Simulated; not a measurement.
# Simulated STM of V(110)-(2x2)-In surface alloy, part 3 of 4

What would an STM show on V(110)-(2x2)-In surface alloy at several biases?

Plane-wave DFT, PBE-D3(BJ), built-in PAW (the session's first sound run).

So far, work function, upper face (eV): step 2 (relaxing the slab) 4.45; step 3 (band densities for the images) 4.45.

### 4. Another functional: hamiltonian.xc = "rpbe"

This step: plane-wave DFT, RPBE, built-in PAW; Tersoff-Hamann images, but for the change named below.

The geometry is kept and the functional is RPBE; other changes against the main runs: but for the change named below files and no dispersion term, which doesn't act on the electrons.

Contents of input.yaml:

```yaml
crystal:
  lattice:
    - [5.2307934389, 0.0, 0.0]
    - [1.743597813, 4.9316393488, 0.0]
    - [0.0, 0.0, 23.7063874376]
  atoms:
    - { symbol: V, position: [0.0, 0.0, 0.3585531546] }
    - { symbol: V, position: [0.0, 0.5, 0.3585531546] }
    - { symbol: V, position: [0.5, 0.0, 0.3585531546] }
    - { symbol: V, position: [0.5, 0.5, 0.3585531546] }
    - { symbol: V, position: [0.25, 0.25, 0.4486327791] }
    - { symbol: V, position: [0.25, 0.75, 0.4486327791] }
    - { symbol: V, position: [0.75, 0.25, 0.4486327791] }
    - { symbol: V, position: [0.75, 0.75, 0.4486327791] }
    - { symbol: V, position: [0.0035994782, 0.0035994782, 0.5328118098] }
    - { symbol: V, position: [0.0027843672, 0.4972156328, 0.5351760568] }
    - { symbol: V, position: [0.4972156328, 0.0027843672, 0.5351760568] }
    - { symbol: V, position: [0.4964005218, 0.4964005218, 0.5328118098] }
    - { symbol: V, position: [0.25, 0.25, 0.6212177064] }
    - { symbol: V, position: [0.25, 0.75, 0.6111640013] }
    - { symbol: V, position: [0.75, 0.25, 0.6111640013] }
    - { symbol: In, position: [0.75, 0.75, 0.6469323602] }
kpoints:
  mp_grid: { grid: [12, 12, 1] }
hamiltonian:
  xc: rpbe
scf:
  occupations: { method: fermi_dirac, width: 0.05 }
  convergence: { dr2_threshold: 1.0e-09 }
  n_extra_bands: 31
efield:
  axis: 3
  dipole_correction: true
  ramp_position: 0.97
  ramp_width: 0.06
output:
  band_densities: [{ e_range: [-0.5, 0] }, { e_range: [0, 0.5] }]
  write_potential: true
  write_density: true
  volumetric_format: npy
```

Started as:

```
$ dft run input.yaml --threads 4 --pin off --max-ram 6144MiB --backend cpu --events-out ev --progress --plain --runs-dir out
```

Numbers of over 12 decimals in the logs are rounded to 6 here.

The log of the run:

```text
[...]
Crystal: 16 atoms, lattice volume = 611.539 Å³
Basis set: ecut = 420 eV, 11899 PW (Γ)
Bands: 135, of which v1, the nominal top of the filled ones, is band 104 counted from 1 (103 counted from 0)
Symmetry: 4 space group operations
[...]
k-points: 43 of 144
[...]
SCF iter   1: F=—  HF=-49352.228580 eV  |F-HF|=—  |Δ(HF+E_count)|=         —  Δρ=1.83e-2  dr2=2.62e1  ethr=1.77e-3  p=0.073 e·Å  D=2.16e-2 V/Å  ΔV_dip=-0.51 eV  dr2_dipole=1.08e1  V_vac-E_F(+/−)=4.31/4.82 eV  ⟨swp⟩=9.4  Hψ=26634  notcnv=0  defer=132
[...]
SCF iter  12: F=-49351.959915 eV  HF=-49351.959915 eV  |F-HF|=1.24e-10  |Δ(HF+E_count)|=   4.12e-9  Δρ=1.33e-7  dr2=1.96e-10  ethr=1.00e-12  p=0.060 e·Å  D=1.78e-2 V/Å  ΔV_dip=-0.42 eV  dr2_dipole=3.05e-11  V_vac-E_F(+/−)=4.32/4.74 eV  ⟨swp⟩=13.2  Hψ=19839  notcnv=0
SCF 1 converged in 12 iterations: F = -49351.959915 eV  dr2 = 1.96e-10
[...]
SCF converged after 12 iterations
Free energy (F): -49351.959915 eV
[...]
Internal energy: -49351.771892 eV  (E = F + TS)
E sigma→0 (E₀):  -49351.865903 eV
Entropy (-TS):   -0.188023 eV (-11.751 meV/atom)
Fermi energy:    3.238177 eV
Dipole field:    D = 0.017775 V/Å  (p = 0.060073 e·Å, saw-weighted, corrected)
Work function:   Φ+ = 4.3163 eV   Φ− = 4.7377 eV
[...]
--- Band table (eV; the first three rows and the last of 43) ---
  k-point 0: bands = [... 100 lower, 3.2807, 3.3598, 3.4083, 3.5477, 3.6780, 3.7260, 3.9258, 4.1225, ... 27 higher]
  k-point 1: bands = [... 100 lower, 3.2514, 3.3540, 3.3608, 3.5398, 3.6070, 3.6546, 3.9139, 4.0582, ... 27 higher]
  k-point 2: bands = [... 100 lower, 3.1735, 3.2260, 3.3217, 3.4249, 3.4991, 3.5590, 3.8431, 3.8793, ... 27 higher]
  k-point 42: bands = [... 100 lower, 3.1868, 3.2416, 3.3391, 3.3510, 3.3721, 3.4338, 3.4809, 3.4987, ... 27 higher]
--- Band densities, each state counted as filled ---
  window                                       electrons  max residual (eV)  cut levels
  e_range: [-0.5, 0]                           14.291667             4.8e-6           0
  e_range: [0, 0.5]                             9.958333             1.8e-4           0
```

Wall time 5.1 min (4 threads of Arm Neoverse N1, shared host); peak memory 4.5 GiB.

This step gave:

```yaml
energy_at_zero_smearing: -49351.8659 eV
work_function_upper_face: 4.316 eV
work_function_lower_face: 4.738 eV
dipole_along_the_normal: 0.06007 e·Å
decay_constant_at_minus_0p5_v: 1.147 Å⁻¹
decay_constant_at_plus_0p5_v: 1.079 Å⁻¹
step_between_the_vacuum_levels: -0.4214 eV
```

Tip height over the top atom over a1 and a2. Constant current at the density 2.962e-04 e/Å^3, sample bias -0.5 V.

Ten even steps from '0' (2.40 Å) to '9' (2.63 Å):
```
542111234567788776
542101234678899887
642100135678999987
642100135689999998
653100124689999998
653100124678999987
643210124578899887
543211124567788776
543211223455666665
432211123344445544
322111122222223333
221100111211111122
111000011110000011
111000011111000001
211100112222111111
222111122333332222
332111223444554444
432211234556666655
```
Columns: a1 from 0 to 0.944; rows upwards: a2 from 0 to 0.944.

Tip height over the top atom over a1 and a2. Constant current at the density 4.403e-04 e/Å^3, sample bias +0.5 V.

Ten even steps from '0' (2.39 Å) to '9' (2.67 Å):
```
211112234566776543
321001234567888764
421000124578999875
431000023578999986
532000013468999987
542100012457899987
543210012346788876
543221111234567766
433222211223445555
332222222112233444
322222222111112233
222222222210000122
222222222210000012
222222222221000001
222222222222100001
122222222333221111
122222223344433221
211222233455554432
```
Columns: a1 from 0 to 0.944; rows upwards: a2 from 0 to 0.944.

The work function comes to 4.32 eV, -0.13 eV from the first level.

### 5. Another functional: hamiltonian.xc = "lda"

This step: plane-wave DFT, LDA, built-in PAW; Tersoff-Hamann images, but for the change named below.

The geometry is kept and the functional is LDA; other changes against the main runs: but for the change named below files and no dispersion term, which doesn't act on the electrons.

input.yaml: that of step 4 with these lines changed.

```diff
@@ -25,3 +25,3 @@
 hamiltonian:
-  xc: rpbe
+  xc: lda
 scf:
```

The log of the run:

```text
[...]
Crystal: 16 atoms, lattice volume = 611.539 Å³
Basis set: ecut = 420 eV, 11899 PW (Γ)
Bands: 135, of which v1, the nominal top of the filled ones, is band 104 counted from 1 (103 counted from 0)
Symmetry: 4 space group operations
[...]
k-points: 43 of 144
[...]
SCF iter   1: F=—  HF=-48355.604531 eV  |F-HF|=—  |Δ(HF+E_count)|=         —  Δρ=1.88e-2  dr2=2.75e1  ethr=1.77e-3  p=0.073 e·Å  D=2.16e-2 V/Å  ΔV_dip=-0.51 eV  dr2_dipole=1.15e1  V_vac-E_F(+/−)=4.73/5.25 eV  ⟨swp⟩=9.8  Hψ=28729  notcnv=0  defer=97
[...]
SCF iter  11: F=-48355.304877 eV  HF=-48355.304877 eV  |F-HF|=2.04e-10  |Δ(HF+E_count)|=   3.50e-9  Δρ=1.90e-7  dr2=3.34e-10  ethr=1.00e-12  p=0.048 e·Å  D=1.42e-2 V/Å  ΔV_dip=-0.34 eV  dr2_dipole=1.95e-15  V_vac-E_F(+/−)=4.73/5.07 eV  ⟨swp⟩=11.7  Hψ=22913  notcnv=0
SCF 1 converged in 11 iterations: F = -48355.304877 eV  dr2 = 3.34e-10
[...]
SCF converged after 11 iterations
Free energy (F): -48355.304877 eV
[...]
Internal energy: -48355.118842 eV  (E = F + TS)
E sigma→0 (E₀):  -48355.211859 eV
Entropy (-TS):   -0.186036 eV (-11.627 meV/atom)
Fermi energy:    2.835266 eV
Dipole field:    D = 0.014190 V/Å  (p = 0.047957 e·Å, saw-weighted, corrected)
Work function:   Φ+ = 4.7305 eV   Φ− = 5.0669 eV
[...]
--- Band table (eV; the first three rows and the last of 43) ---
  k-point 0: bands = [... 100 lower, 2.8717, 2.9291, 3.0233, 3.1352, 3.3191, 3.3570, 3.5115, 3.7397, ... 27 higher]
  k-point 1: bands = [... 100 lower, 2.8436, 2.9294, 2.9706, 3.1270, 3.2480, 3.2831, 3.4952, 3.6790, ... 27 higher]
  k-point 2: bands = [... 100 lower, 2.7707, 2.8333, 2.9052, 3.0589, 3.1139, 3.1485, 3.4323, 3.5043, ... 27 higher]
  k-point 42: bands = [... 100 lower, 2.7733, 2.8307, 2.9395, 2.9422, 2.9435, 3.0111, 3.0586, 3.0729, ... 27 higher]
--- Band densities, each state counted as filled ---
  window                                       electrons  max residual (eV)  cut levels
  e_range: [-0.5, 0]                           14.527778             3.1e-6           0
  e_range: [0, 0.5]                             9.750000             1.3e-4           0
```

Elapsed: 5 min, on 4 threads; peak memory 4.5 GiB.

This step gave:

```yaml
energy_at_zero_smearing: -48355.2119 eV
work_function_upper_face: 4.730 eV
work_function_lower_face: 5.067 eV
dipole_along_the_normal: 0.04796 e·Å
decay_constant_at_minus_0p5_v: 1.214 Å⁻¹
decay_constant_at_plus_0p5_v: 1.148 Å⁻¹
step_between_the_vacuum_levels: -0.3364 eV
```

Tip height over the top atom over a1 and a2. Constant current at the density 3.046e-04 e/Å^3, sample bias -0.5 V.

Ten even steps from '_' (2.42 Å) to '@' (2.63 Å):
```
==--::........::--++****########**++
++--::..____..::==++**##%%%%%%%%##**
++==::..____..::==**##%%@@@@@@@@%%##
**==::______..::==**##%%@@@@@@@@%%##
**==::..______::==**##%%@@@@@@@@%%##
**==::..____..::==++##%%@@@@@@@@%%##
++==::..____..::--++**##%%%%%%%%##**
++--::........::--==++**########****
==--::........::--====++++******++++
--::::........::::------==========--
::::............::::::::::::::::::::
........____..............__........
......________........____________..
......________........____________..
........____................__......
::::............::::::::::::::::::::
--::::........::::----==========----
==--::........::--==++++******++++==
```
Columns: a1 from 0 to 0.944; rows upwards: a2 from 0 to 0.944.

Tip height over the top atom over a1 and a2. Constant current at the density 4.091e-04 e/Å^3, sample bias +0.5 V.

Ten even steps from '_' (2.40 Å) to '@' (2.67 Å):
```
::........::::----==++**####**++==--
::....____..::--==++**##%%%%%%##++==
--::..______..::==++##%%@@@@@@%%##++
==::..________::--++##%%@@@@@@@@%%**
++--::________..::==**%%@@@@@@@@%%##
++==::..______..::--++##%%@@@@@@%%##
++==--::..____....::==++##%%%%%%##**
==----::::........::--==++**####**++
==----::::::::......::::--==++++++==
----::::::::::::::......::::--====--
--::::::::::::::::..........::::----
::::::::::----::::::..________..::::
::::::::::----::::::..__________..::
::::::----::::::::::::..__________..
::::::----::::::::::::::..________..
..::::::::::::::::------::::........
..::::::::::::::------====--::::....
......::::::::----====++++++==--::::
```
Columns: a1 from 0 to 0.944; rows upwards: a2 from 0 to 0.944.

The work function comes to 4.73 eV, +0.28 eV from the first level.

### 6. Varying the input

This step: plane-wave DFT, PBE-D3(BJ), built-in PAW; Tersoff-Hamann images.

A run with a changed input: it repeats the earlier run that gave the images with kpoints.mp_grid.grid from [12, 12, 1] to [3, 3, 1]; its output block differs too.

input.yaml: that of step 5 with these lines changed.

```diff
@@ -23,5 +23,6 @@
 kpoints:
-  mp_grid: { grid: [12, 12, 1] }
+  mp_grid: { grid: [3, 3, 1] }
 hamiltonian:
-  xc: lda
+  xc: pbe
+  dispersion: d3bj
 scf:
```

The log of the run:

```text
[...]
Crystal: 16 atoms, lattice volume = 611.539 Å³
Basis set: ecut = 420 eV, 11899 PW (Γ)
Bands: 135, of which v1, the nominal top of the filled ones, is band 104 counted from 1 (103 counted from 0)
Symmetry: 4 space group operations
[...]
k-points: 4 of 9
[...]
SCF iter   1: F=—  HF=-49284.868491 eV  |F-HF|=—  |Δ(HF+E_count)|=         —  Δρ=1.88e-2  dr2=2.76e1  ethr=1.77e-3  p=0.073 e·Å  D=2.16e-2 V/Å  ΔV_dip=-0.51 eV  dr2_dipole=1.15e1  V_vac-E_F(+/−)=4.41/4.92 eV  ⟨swp⟩=10.5  Hψ=2767  notcnv=0  defer=15
[...]
SCF iter  12: F=-49284.591300 eV  HF=-49284.591300 eV  |F-HF|=3.42e-10  |Δ(HF+E_count)|=   5.82e-9  Δρ=2.78e-7  dr2=4.75e-10  ethr=1.00e-12  p=0.063 e·Å  D=1.87e-2 V/Å  ΔV_dip=-0.44 eV  dr2_dipole=8.82e-12  V_vac-E_F(+/−)=4.39/4.84 eV  ⟨swp⟩=12.0  Hψ=2073  notcnv=0
SCF 1 converged in 12 iterations: F = -49284.591300 eV  dr2 = 4.75e-10
[...]
SCF converged after 12 iterations
Free energy (F): -49284.591300 eV
[...]
Internal energy: -49284.375059 eV  (E = F + TS)
E sigma→0 (E₀):  -49284.483179 eV
Entropy (-TS):   -0.216240 eV (-13.515 meV/atom)
Fermi energy:    3.139192 eV
Dipole field:    D = 0.018741 V/Å  (p = 0.063337 e·Å, saw-weighted, corrected)
Work function:   Φ+ = 4.3924 eV   Φ− = 4.8366 eV
[...]
--- Band table (eV) ---
  k-point 0: bands = [... 100 lower, 3.1942, 3.2721, 3.3100, 3.4662, 3.6064, 3.6469, 3.8382, 4.0355, ... 27 higher]
  k-point 1: bands = [... 100 lower, 2.8370, 2.9279, 3.0201, 3.0771, 3.1046, 3.1910, 3.2943, 3.3336, ... 27 higher]
  k-point 2: bands = [... 100 lower, 2.9916, 3.0318, 3.1211, 3.2095, 3.2653, 3.3107, 3.3863, 3.4111, ... 27 higher]
  k-point 3: bands = [... 100 lower, 2.6779, 2.7743, 2.8874, 2.9134, 3.0637, 3.1317, 3.1518, 3.3877, ... 27 higher]
--- Band densities, each state counted as filled ---
  window                                       electrons  max residual (eV)  cut levels
  e_range: [-0.5, 0]                           15.777778             2.9e-6           0
  e_range: [0, 0.5]                             9.111111             1.2e-5           0
```

Run time: 33 s. Hardware: 4 threads; peak memory 1.7 GiB.

```
                                      quantity  this run  earlier run  difference
                work function, upper face (eV)     4.392        4.451      -0.059
                work function, lower face (eV)     4.837        4.854      -0.017
                 dipole along the normal (e·Å)   0.06334      0.05744      0.0059
                decay constant at -0.5 V (Å⁻¹)     1.206        1.173       0.033
corrugation at -0.5 V, setpoint from 2.5 Å (Å)    0.1907       0.2198      -0.029
                decay constant at +0.5 V (Å⁻¹)     1.089        1.105      -0.016
corrugation at +0.5 V, setpoint from 2.5 Å (Å)    0.2955       0.2765       0.019
```

What moves beyond 0.01 in its unit (for the dipole 0.5 % and 5e-5 e·Å, for corrugations under 0.1 Å a tenth of their size): dipole along the normal (+0.0059 e·Å), work function, upper face (-0.0589 eV), decay constant at -0.5 V (+0.0329 Å⁻¹), corrugation at -0.5 V, setpoint from 2.5 Å (-0.0291 Å) and corrugation at +0.5 V, setpoint from 2.5 Å (+0.0191 Å), among others.

The change shows in the results, which are not taken further.

(Part 3 of 4 ends here.)

[Logs are printed without paths, hosts, clocks, repeated set-up lines and the standing remarks that a program may print on its own settings, such as how far it seeks lower states.]

[Hosts, paths, dates, database ids (printed as entryN), source tags and the programs' standing remarks are cut or masked in the printed files.]
